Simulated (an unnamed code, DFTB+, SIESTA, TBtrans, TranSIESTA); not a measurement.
# Transport through ethenedithiolate between two Ag chains (relaxed at zero bias, lead layers held), part 2 of 5

Which level of theory is enough for the transmission of ethenedithiolate between two Ag chains (relaxed at zero bias, lead layers held)? The current runs along the third cell vector; the first and last atoms are layers of the leads.

SIESTA 5.4.2, the unnamed code, TranSIESTA 5.4.2, TBtrans 5.4.2 and DFTB+ 25.1; PBE, numerical atomic orbitals (DZP), PseudoDojo norm-conserving files converted to PSML; other levels are named step by step (the session's first sound run).

So far. Step 2 (Relaxation with the leads held): The path lists 7 of the run's 8 geometries; the energy of the last one is missing from the table. From the first geometry to the last the energy changes by -0.272 eV.

## 3. The same cell by plane waves

This step: PBE, plane waves with PAW; transmission by layers (unnamed code).

Plane waves have no basis tied to the atoms, so this run checks the orbital bases from outside. It uses PAW potentials and a periodic cell whose end atoms stand for the leads. Level: PBE, plane waves with PAW; transmission by layers.

File input.yaml:

```yaml
crystal:
  lattice:
    - [9.377460791, 0.0, 0.0]
    - [0.0, 9.0, 0.0]
    - [0.0, 0.0, 31.9238519973]
  atoms:
    - { symbol: Ag, position: [0.4999999579, 0.5000000001, 0.0416616391] }
    - { symbol: Ag, position: [0.4999999579, 0.5000000001, 0.1249849173] }
    - { symbol: Ag, position: [0.4999999579, 0.5000000001, 0.2083081954] }
    - { symbol: Ag, position: [0.4992041212, 0.4999999999, 0.2919986326] }
    - { symbol: Ag, position: [0.4990141772, 0.5000000464, 0.3762712285] }
    - { symbol: S, position: [0.3685586547, 0.5000004336, 0.4413874505] }
    - { symbol: H, position: [0.6580425895, 0.5000003935, 0.4843085824] }
    - { symbol: C, position: [0.429942324, 0.500000403, 0.4920957769] }
    - { symbol: C, position: [0.5700577232, 0.5000004081, 0.5079042824] }
    - { symbol: H, position: [0.3419576404, 0.5000004277, 0.5156914188] }
    - { symbol: S, position: [0.6314414102, 0.5000005118, 0.5586125432] }
    - { symbol: Ag, position: [0.5009857927, 0.5000000303, 0.6237287769] }
    - { symbol: Ag, position: [0.5007958062, 0.4999999972, 0.7080013666] }
    - { symbol: Ag, position: [0.4999999579, 0.5000000001, 0.7916918048] }
    - { symbol: Ag, position: [0.4999999579, 0.5000000001, 0.875015083] }
    - { symbol: Ag, position: [0.4999999579, 0.5000000001, 0.9583383612] }
kpoints:
  mp_grid: { grid: [1, 1, 3] }
hamiltonian:
  xc: pbe
scf:
  occupations: { method: fermi_dirac, width: 0.05 }
output:
  transmission:
    leads: [[0, 1]]
    e_range: [-2.0, 2.0]
    de: 0.05
    kmesh: [1, 1]
    reduced_basis: true
  write_potential: true
  write_density: true
  volumetric_format: npy
```

Command:

```sh
dft run input.yaml --threads 2 --pin off --max-ram 4096MiB --backend cpu --events-out ev --progress --plain --runs-dir out
```

Numbers of over 12 decimals in the logs are rounded to 6 here.

Log:

```text
Warning: the atoms were moved onto the symmetric positions of the space group found under crystal.symmetry.tolerance 1.0e-5 (fractional; no operation is sought that the atoms, as they stand in a round, miss by more than twice it, and no atom is moved by as much as it), and the run uses the moved positions. Before a round's move an operation carried an atom to 6.23e-6 Å from where it should land, the largest such dist [...]
Engine: dft, x86_64-unknown-linux-gnu
Pseudopotentials: kind: paw
Pseudopotential: Ag, paw, valence charge 19, recommended cutoff 420 eV (normal), Ag.paw
Pseudopotential: S, paw, valence charge 6, recommended cutoff 420 eV (normal), S.paw
Pseudopotential: H, paw, valence charge 1, recommended cutoff 420 eV (normal), H.paw
Pseudopotential: C, paw, valence charge 4, recommended cutoff 420 eV (normal), C.paw
Functional definition: PBE
  parameter kappa = 0.804
  parameter beta = 0.066725
  exchange = pbe_x(kappa = kappa, mu = beta*pi^2/3)
  correlation = pbe_c(beta = beta)
Crystal: 16 atoms, lattice volume = 2694.282 Å³
Basis set: ecut = 420 eV, 52659 PW (Γ)
Bands: 128, of which v1, the nominal top of the filled ones, is band 106 counted from 1 (105 counted from 0)
Symmetry: 4 space group operations
Space group: P2/m (ITA 10), of the structure as read, at distance tolerance 1.4e-4 Å
k-points: 2 of 3
Non-local potential: Ag, projectors of the file, l = 0: 3, l = 1: 2, l = 2: 2, l = 3: 1
Non-local potential: S, projectors of the file, l = 0: 2, l = 1: 2, l = 2: 2
Non-local potential: H, projectors of the file, l = 0: 2, l = 1: 1
Non-local potential: C, projectors of the file, l = 0: 2, l = 1: 2, l = 2: 1
PAW form: soft (Blöchl's): semilocal exchange-correlation on the pseudo side does not see the compensation charge
PAW one-centre angular grid: Ag, 590 points (default); XC on 64 Gauss nodes
PAW one-centre angular grid: S, 110 points (default); XC on 64 Gauss nodes
PAW one-centre angular grid: H, 110 points (default); XC on 64 Gauss nodes
PAW one-centre angular grid: C, 110 points (default); XC on 64 Gauss nodes
Initial density: superposition of atomic densities (neutral atoms: chi_scale 0, normalization atom), corrected by the library's trained network
Initial wavefunctions: pseudopotential atomic-orbital guess
Functional: x = pbe(κ = 0.804, μ = 0.219515), c = pbe(β = 0.066725)
SCF iter   1: F=—  HF=-78228.760883 eV  |F-HF|=—  |Δ(HF+E_count)|=         —  Δρ=3.27e-3  dr2=1.93e0  ethr=1.77e-3  ⟨swp⟩=8.0  Hψ=1127  notcnv=0  defer=11
preconditioner: auto → LDOS  [insulator: Δε(μ)=0.152 eV  Ē_g=6.882 eV  σ=0.050 eV  W_gap=0.64  n_scr=262 (ndim 8)  ℏωp=8.2 eV  f_vac=0.783  D(μ)=11.66/eV (n_scr^D=28)  ε∞_Penn≈2.4  β→1.0]
SCF iter   2: F=—  HF=-78228.705576 eV  |F-HF|=—  |Δ(HF+E_count)|=   5.53e-2  Δρ=2.27e-3  dr2=5.09e-1  ethr=9.13e-4  ⟨swp⟩=2.5  Hψ=315  notcnv=0  defer=22
SCF iter   3: F=—  HF=-78228.693453 eV  |F-HF|=—  |Δ(HF+E_count)|=   1.21e-2  Δρ=9.27e-4  dr2=4.78e-2  ethr=2.40e-4  ⟨swp⟩=2.0  Hψ=332  notcnv=0  defer=22
SCF iter   4: F=—  HF=-78228.687847 eV  |F-HF|=—  |Δ(HF+E_count)|=   5.61e-3  Δρ=3.48e-4  dr2=1.72e-2  ethr=2.25e-5  ⟨swp⟩=2.0  Hψ=354  notcnv=0  defer=22
SCF iter   5: F=—  HF=-78228.688193 eV  |F-HF|=—  |Δ(HF+E_count)|=   3.46e-4  Δρ=4.33e-4  dr2=8.91e-3  ethr=8.11e-6  ⟨swp⟩=2.5  Hψ=352  notcnv=0  defer=22
SCF iter   6: F=—  HF=-78228.686097 eV  |F-HF|=—  |Δ(HF+E_count)|=   2.10e-3  Δρ=1.61e-4  dr2=1.63e-3  ethr=4.20e-6  ⟨swp⟩=2.0  Hψ=358  notcnv=0  defer=22
SCF iter   7: F=—  HF=-78228.686542 eV  |F-HF|=—  |Δ(HF+E_count)|=   4.46e-4  Δρ=1.34e-4  dr2=1.03e-3  ethr=7.70e-7  ⟨swp⟩=1.0  Hψ=234  notcnv=0  defer=22
SCF iter   8: F=—  HF=-78228.686571 eV  |F-HF|=—  |Δ(HF+E_count)|=   2.90e-5  Δρ=1.10e-4  dr2=6.76e-4  ethr=4.87e-7  ⟨swp⟩=1.0  Hψ=234  notcnv=0  defer=22
SCF iter   9: F=—  HF=-78228.686533 eV  |F-HF|=—  |Δ(HF+E_count)|=   3.81e-5  Δρ=7.20e-5  dr2=3.54e-4  ethr=3.19e-7  ⟨swp⟩=2.0  Hψ=360  notcnv=0  defer=22
SCF iter  10: F=—  HF=-78228.686561 eV  |F-HF|=—  |Δ(HF+E_count)|=   2.75e-5  Δρ=4.63e-5  dr2=9.96e-5  ethr=1.67e-7  ⟨swp⟩=2.0  Hψ=359  notcnv=0  defer=22
SCF iter  11: F=—  HF=-78228.687253 eV  |F-HF|=—  |Δ(HF+E_count)|=   6.92e-4  Δρ=2.52e-5  dr2=3.57e-5  ethr=4.70e-8  ⟨swp⟩=2.0  Hψ=384  notcnv=0  defer=22
SCF iter  12: F=—  HF=-78228.687269 eV  |F-HF|=—  |Δ(HF+E_count)|=   1.55e-5  Δρ=1.10e-5  dr2=6.10e-6  ethr=1.68e-8  ⟨swp⟩=2.0  Hψ=362  notcnv=0  defer=22
SCF iter  13: F=—  HF=-78228.687274 eV  |F-HF|=—  |Δ(HF+E_count)|=   5.20e-6  Δρ=6.00e-6  dr2=1.78e-6  ethr=2.88e-9  ⟨swp⟩=2.0  Hψ=354  notcnv=0  defer=22
SCF iter  14: F=—  HF=-78228.687275 eV  |F-HF|=—  |Δ(HF+E_count)|=   1.27e-6  Δρ=4.43e-6  dr2=8.84e-7  ethr=8.38e-10  ⟨swp⟩=2.0  Hψ=388  notcnv=0  defer=22
SCF iter  15: F=—  HF=-78228.687276 eV  |F-HF|=—  |Δ(HF+E_count)|=   2.31e-7  Δρ=2.05e-6  dr2=1.77e-7  ethr=4.17e-10  ⟨swp⟩=2.0  Hψ=386  notcnv=0  defer=22
SCF iter  16: F=-78228.687276 eV  HF=-78228.687276 eV  |F-HF|=6.68e-8  |Δ(HF+E_count)|=   9.11e-8  Δρ=8.87e-7  dr2=3.39e-8  ethr=4.72e-11  ⟨swp⟩=16.5  Hψ=1133  notcnv=0
smearing: bands 105 to 106 share 2.001 electrons (they would hold 2.000 with every lower band full and every higher one empty; bands counted from 0; each is filled to between 0.4941 and 0.5116 of a full level; at each k-point the levels lie within 3.5e-3 eV, against a smearing width of 0.0500 eV). The entropy term TS of this state is 0.1390 eV
SCF 1 converged in 16 iterations: F = -78228.687276 eV  dr2 = 3.39e-8
  greatest PAW one-centre occupation: 1.000 electrons in one spin orbital (limit 2), on the Ag atom at site 12 (counted from 0), in its partial waves of l = 0
transmission: 5 of 41 steps passed
transmission: 9 of 41 steps passed
[...]
transmission: 41 of 41 steps passed
WARN: The output density's exchange-correlation potential varies sharply where the density is thin. Do not read a vacuum level from v_tot or v_xc, or from such a field of the output density. On a cell that repeats whose density bears no net charge and no dipole along the vacuum's axis use v_es (v_loc + v_h of the components); under efield.dipole_correction with no amplitude use v_es + v_field, which holds any externa [...]
SCF converged after 16 iterations
Free energy (F): -78228.687276 eV
Harris-Foulkes:  -78228.687276 eV  (|F-HF|=6.68e-8)
Internal energy: -78228.548235 eV  (E = F + TS)
E sigma→0 (E₀):  -78228.617755 eV
Entropy (-TS):   -0.139041 eV (-8.690 meV/atom)
Fermi energy:    -3.413328 eV
--- Per-component energies (eV) ---
  E_band       = -6217.120427
  E_kinetic    = 5696.688723
  E_local      = -72351.025055  (includes V_loc(G=0)·N_el)
  E_nonlocal   = 932.251140
  E_hartree    = 33157.890503
  E_xc         = -2131.817556
  E_vxc        = -2629.403867  (∫ρ·V_xc dr)
  E_paw        = -40443.712520  (= ΣΔE_a)
  E_vpaw       = -4181.416956  (= ΣTr[D̂ρ^β])
  E_aug_tail   = 0.000559  (compensation charges beyond the density's cutoff)
  E_ewald      = -3088.824028
  E_smearing   = -0.139041  (= −TS)
  E_closure    = 0.000000  (closes the sum)
  Σ components = -78228.687276   (vs F -78228.687276, Δ=0.00e0)
--- Band table (eV) ---
  k-point 0: bands = [... 102 lower, -4.3214, -4.1050, -3.7967, -3.4125, -3.4121, -2.8852, -2.1462, -1.3160, ... 18 higher]
  k-point 1: bands = [... 102 lower, -4.3210, -4.1050, -3.7960, -3.4156, -3.4121, -2.8780, -2.1601, -1.2914, ... 18 higher]
--- Transmission ---
  basis      : 737 plane waves across, 41 finite elements along
  points     : 1, standing for a mesh of 1 x 1
  energies   : 81 from -2.000000 to 2.000000 eV about the Fermi level, 0.050000 eV apart; the leads are filled to 0.000000 eV, and channels, transmission and decay are at 0.000000 eV
  crystal 0  : Ag1, at the sites [0, 1], period 2.6600 Å, over 15.96 Å; its Hamiltonian steps by up to 44.0 meV: too much for a lead, lay more layers or, if its atoms are ordered, name the step of that order
    offset         : up to 0.0000 Å between an atom of the period and one for which it stands
    channels       : 1.000000e0 a spin
    conductance    : none, the energies end too early or step too widely for 300 K: set another output.transmission.e_range or a lower de, or, where they end at an eighth of basis.ecutwfc, a higher one
  junction   : crystal 0 to crystal 0, 0.70 to 29.96 Å
    transmission   : 2.205940e-4 a spin
    conductance    : none, the energies end too early or step too widely for 300 K: set another output.transmission.e_range or a lower de, or, where they end at an eighth of basis.ecutwfc, a higher one
```

It took 22 min on 2 threads of AMD EPYC 7R43, shared host; peak memory 3.5 GiB; 42 min of CPU time.

This step gave:

```yaml
free_energy: -78228.6873 eV
transmission_at_the_fermi_level: 2.21e-4
```

One spin. Transmission against energy, zero at the Fermi level:

```csv
energy (eV),transmission
-2.00,0.373
-1.90,4.3e-6
-1.80,1.2e-6
-1.70,0
-1.55,0
-1.45,0
-1.35,0
-1.25,0
-1.15,0
-1.05,8.8e-5
-0.90,2.7e-5
-0.80,2.4e-6
-0.70,1.2e-8
-0.60,4.9e-8
-0.50,2.1e-6
-0.40,1.3e-5
-0.25,6.2e-5
-0.15,1.2e-4
-0.05,1.9e-4
0.00,2.2e-4
0.05,2.5e-4
0.15,3.2e-4
0.25,3.8e-4
0.40,4.8e-4
0.50,5.4e-4
0.60,6.1e-4
0.70,6.8e-4
0.80,7.7e-4
0.90,8.7e-4
1.05,0.00103
1.15,0.00116
1.25,0.00131
1.35,0.00147
1.45,0.00164
1.55,0.00183
1.70,0.00215
1.80,0.00239
1.90,0.00264
2.00,0.00291
```

One spin. Table of open channels of the lead by energy, zero at the Fermi level:

```csv
energy (eV),open channels of the lead
-2.00,3
-1.90,1
-1.80,1
-1.70,0
-1.55,0
-1.45,0
-1.35,0
-1.25,0
-1.15,0
-1.05,1
-0.90,1
-0.80,1
-0.70,1
-0.60,1
-0.50,1
-0.40,1
-0.25,1
-0.15,1
-0.05,1
0.00,1
0.05,1
0.15,1
0.25,1
0.40,1
0.50,1
0.60,1
0.70,1
0.80,1
0.90,1
1.05,1
1.15,1
1.25,1
1.35,1
1.45,1
1.55,1
1.70,1
1.80,1
1.90,1
2.00,1
```

The transmission at the Fermi level is 2.2e-4.

## 4. Bulk run of the lead

This step: PBE, numerical atomic orbitals (DZP), PseudoDojo norm-conserving files converted to PSML; periodic bulk run (SIESTA 5.4.2).

System of this step: principal layer of the lead. The cell holds 3 atoms: 3 Ag. Cell: a = 9.377 Å, b = 9.000 Å, c = 7.980 Å, α = 90.0°, β = 90.0°, γ = 90.0°. Vacuum lies along a and b. The structure's axis is c.

The half-infinite leads enter through self-energies, which come from the Hamiltonian of one bulk principal layer. This run also gives the lead's Fermi level, to which the junction is matched.

File ELEC.fdf:

```
SystemLabel ELEC
NumberOfAtoms 3
NumberOfSpecies 4
%block ChemicalSpeciesLabel
  1 47 Ag
  2 16 S
  3 1 H
  4 6 C
%endblock ChemicalSpeciesLabel
LatticeConstant 1.0 Ang
%block LatticeVectors
  9.377461 0.000000 0.000000
  0.000000 9.000000 0.000000
  0.000000 0.000000 7.980000
%endblock LatticeVectors
AtomicCoordinatesFormat Ang
%block AtomicCoordinatesAndAtomicSpecies
  4.688730 4.500000 1.330000 1
  4.688730 4.500000 3.990000 1
  4.688730 4.500000 6.650000 1
%endblock AtomicCoordinatesAndAtomicSpecies
XC.Functional GGA
XC.Authors PBE
PAO.BasisSize DZP
PAO.EnergyShift 0.01 Ry
PAO.SplitNorm 0.15
Mesh.Cutoff 300 Ry
ElectronicTemperature 300 K
Spin non-polarized
MaxSCFIterations 200
SCF.MustConverge true
SCF.DM.Tolerance 0.0001
SCF.H.Tolerance 0.001 eV
SCF.Mixer.Method Pulay
SCF.Mixer.Weight 0.1
SCF.Mixer.History 10
WriteMullikenPop 1
%block kgrid.MonkhorstPack
  1 0 0 0.0
  0 1 0 0.0
  0 0 38 0.0
%endblock kgrid.MonkhorstPack
Diag.ParallelOverK true
TS.HS.Save true
TS.DE.Save true
```

Command:

```sh
OMP_NUM_THREADS=1 mpirun -n 2 siesta ELEC.fdf > dzp.lead.out
```

Log:

```text
[set-up: chosen lines alone; mixer, timer, moment and ruler lines and repeats of a warning are left out throughout]
                           *  WELCOME TO SIESTA  *
reinit: Reading from file ELEC.fdf
reinit: System Label: ELEC
Semicore shell(s) with  8 electrons included in the valence for Ag
%block PAO.Basis                 # Define Basis set
# WARNING: This information might be incomplete!
Ag                    5                    # Species label, number of l-shells
 n=4   0   1                         # n, l, Nzeta
   2.481
   1.000
 n=5   0   2                         # n, l, Nzeta
   6.899      5.057
   1.000      1.000
 n=4   1   1                         # n, l, Nzeta
   2.799
   1.000
 n=5   1   1                         # n, l, Nzeta
   6.899
   1.000
 n=4   2   2                         # n, l, Nzeta
   4.369      2.859
   1.000      1.000
S                     2                    # Species label, number of l-shells
 n=3   0   2                         # n, l, Nzeta
   4.449      3.085
   1.000      1.000
 n=3   1   2 P   1                   # n, l, Nzeta, Polarization, NzetaPol
   5.501      3.851
   1.000      1.000
H                     1                    # Species label, number of l-shells
 n=1   0   2 P   1                   # n, l, Nzeta, Polarization, NzetaPol
   5.233      3.529
   1.000      1.000
C                     2                    # Species label, number of l-shells
 n=2   0   2                         # n, l, Nzeta
   4.484      3.048
   1.000      1.000
 n=2   1   2 P   1                   # n, l, Nzeta, Polarization, NzetaPol
   5.436      3.692
   1.000      1.000
%endblock PAO.Basis
siesta: System type = chain
initatomlists: Number of atoms, orbitals, and projectors:      3    57    54
redata: Spin configuration                          = none
redata: Mesh Cutoff                                 =   300.0000 Ry
redata: Max. number of SCF Iter                     =      200
Total number of electrons:    57.000000
siesta: k-grid: Number of k-points = 20
Attempting to read DM from file... Failed...
InitMesh: MESH = 100 x 96 x 90 = 864000
InitMesh: Mesh cutoff (required, used) =   300.000   314.291 Ry
[...]
iscf     Eharris(eV)        E_KS(eV)     FreeEng(eV)     dDmax    Ef(eV) dHmax(eV)
   scf:    1   -12604.166369   -12630.587308   -12630.607921  1.592532 -2.130431 16.136972
   scf:    2   -12648.560385   -12640.744768   -12640.755527  0.779220 -3.219688  8.822921
   scf:    3   -12646.080078   -12643.832659   -12643.835266  0.339278 -3.738052  3.524617
   scf:    4   -12644.608791   -12644.356143   -12644.358654  0.166511 -4.064673  0.254088
   scf:    5   -12644.359217   -12644.357810   -12644.360325  0.007079 -4.103539  0.124385
   scf:    6   -12644.358649   -12644.358309   -12644.360829  0.005678 -4.136317  0.020531
   scf:    7   -12644.358336   -12644.358327   -12644.360846  0.001092 -4.140089  0.000845
mix: Pulay -- inversion failed, > SVD [rank/size] 4 / 6
   scf:    8   -12644.358327   -12644.358327   -12644.360846  0.000019 -4.140122  0.000464
SCF Convergence by DM+H criterion
max |DM_out - DM_in|         :     0.0000192083
max |H_out - H_in|      (eV) :     0.0004642719
SCF cycle converged after 8 iterations
[...]
siesta: E_KS(eV) =           -12644.3583
[...]
Max    0.000001    constrained
[...]
siesta: Final energy (eV):
siesta:  Band Struct. =   -1811.134487
siesta:       Kinetic =    4360.586683
siesta:       Hartree =    9515.788292
siesta:         Edftu =       0.000000
siesta:       Eso     =       0.000000
siesta:    Ext. field =       0.000000
siesta:         Exch. =   -1791.401982
siesta:         Corr. =    -100.484608
siesta:     Bulk bias =       0.000000
siesta:   Exch.-corr. =   -1891.886591
siesta:  Ion-electron =  -23619.889394
siesta:       Ion-ion =   -1008.957317
siesta:       Ekinion =       0.000000
siesta: D3 dispersion =       0.000000
siesta:         Total =  -12644.358327
siesta:         Fermi =      -4.140122
[...]
WARNING: BASIS_ENTHALPY and BASIS_HARRIS_ENTHALPY files are deprecated. They will be removed in future releases.
[...]
Mulliken Atomic Populations:
Atom #   charge [q] valence [e]  Species
     1     0.000000   19.000000  Ag
     2     0.000000   19.000000  Ag
     3    -0.000000   19.000000  Ag
--------------------
 Total     0.000000
[...]
Job completed
Job completed
```

This step gave:

| Quantity | Value |
| --- | --- |
| free energy | -12644.3608 eV |
| Fermi energy | -4.140 eV |
| orbitals | 57 |
| largest coupling past the next principal layer | 0 eV |

SIESTA lists orbital radii in bohr. The longest on the lead's atoms, 6.90 bohr, is 3.65 Å, so two such orbitals overlap up to 7.30 Å; the nearest atoms of layers two apart are 10.64 Å apart. The projectors of the pseudopotentials let the Hamiltonian reach a little farther than the overlap.

The open system couples each principal layer to its neighbours alone. The stored Hamiltonian has no element past the next layer.

(Part 2 of 5 ends here.)

[Logs are printed without paths, hosts, clocks, repeated set-up lines and the standing remarks that a program may print on its own settings, such as how far it seeks lower states.]

[Hosts, paths, dates, database ids (printed as entryN), source tags and the programs' standing remarks are cut or masked in the printed files.]

[The hand estimate by Mott's formula is printed only where it lies within 25 % of the full integral.]
